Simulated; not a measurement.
Computed results, one entry a study.

```json
{"subject": "1T-MgF2 monolayer in a perpendicular field", "lattice_ang": [[3.0956, 0.0, 0.0], [-1.5478, 2.6809, 0.0], [0.0, 0.0, 19.893]], "atoms": [["F", 0.6667, 0.3333, 0.4524], ["Mg", 1.0, 1.0, 0.5], ["F", 0.3333, 0.6667, 0.5476]], "method": "plane-wave DFT, PBE-D3(BJ), built-in PAW (set soft_1); PAW set soft_1 (and 1 further level or step)", "program": "unnamed code", "settings_of_one_run": "cutoff 420 eV, 18×18×1 k-mesh, smearing width 0.02585 eV, 1 layers, stack 1T-MgF2 monolayer, PAW set soft 1", "cost": "4 runs, 44 s in all on 2 threads of Arm Neoverse V1, shared host (the runs of this entry)", "notes": "The program’s warnings: xc potential rough in thin density. Semilocal functionals give gaps that are too small, and excitons are not included.", "results": {"gap_without_field": "7.50 eV", "ionisation_energy_upper_face": "9.78 eV", "electron_affinity_upper_face": "2.28 eV", "equivalent_conductor_thickness_atoms_held": "2.06 Å"}}
```

[Logs are printed without paths, hosts, clocks, repeated set-up lines and the standing remarks that a program may print on its own settings, such as how far it seeks lower states.]

[Hosts, paths, dates, database ids (printed as entryN), source tags and the programs' standing remarks are cut or masked in the printed files.]

[Maps of the electrostatic potential energy from the program leave out the sawtooth potential of an applied field or a dipole correction, so their vacuum need not be flat; planar profiles and work functions include it.]
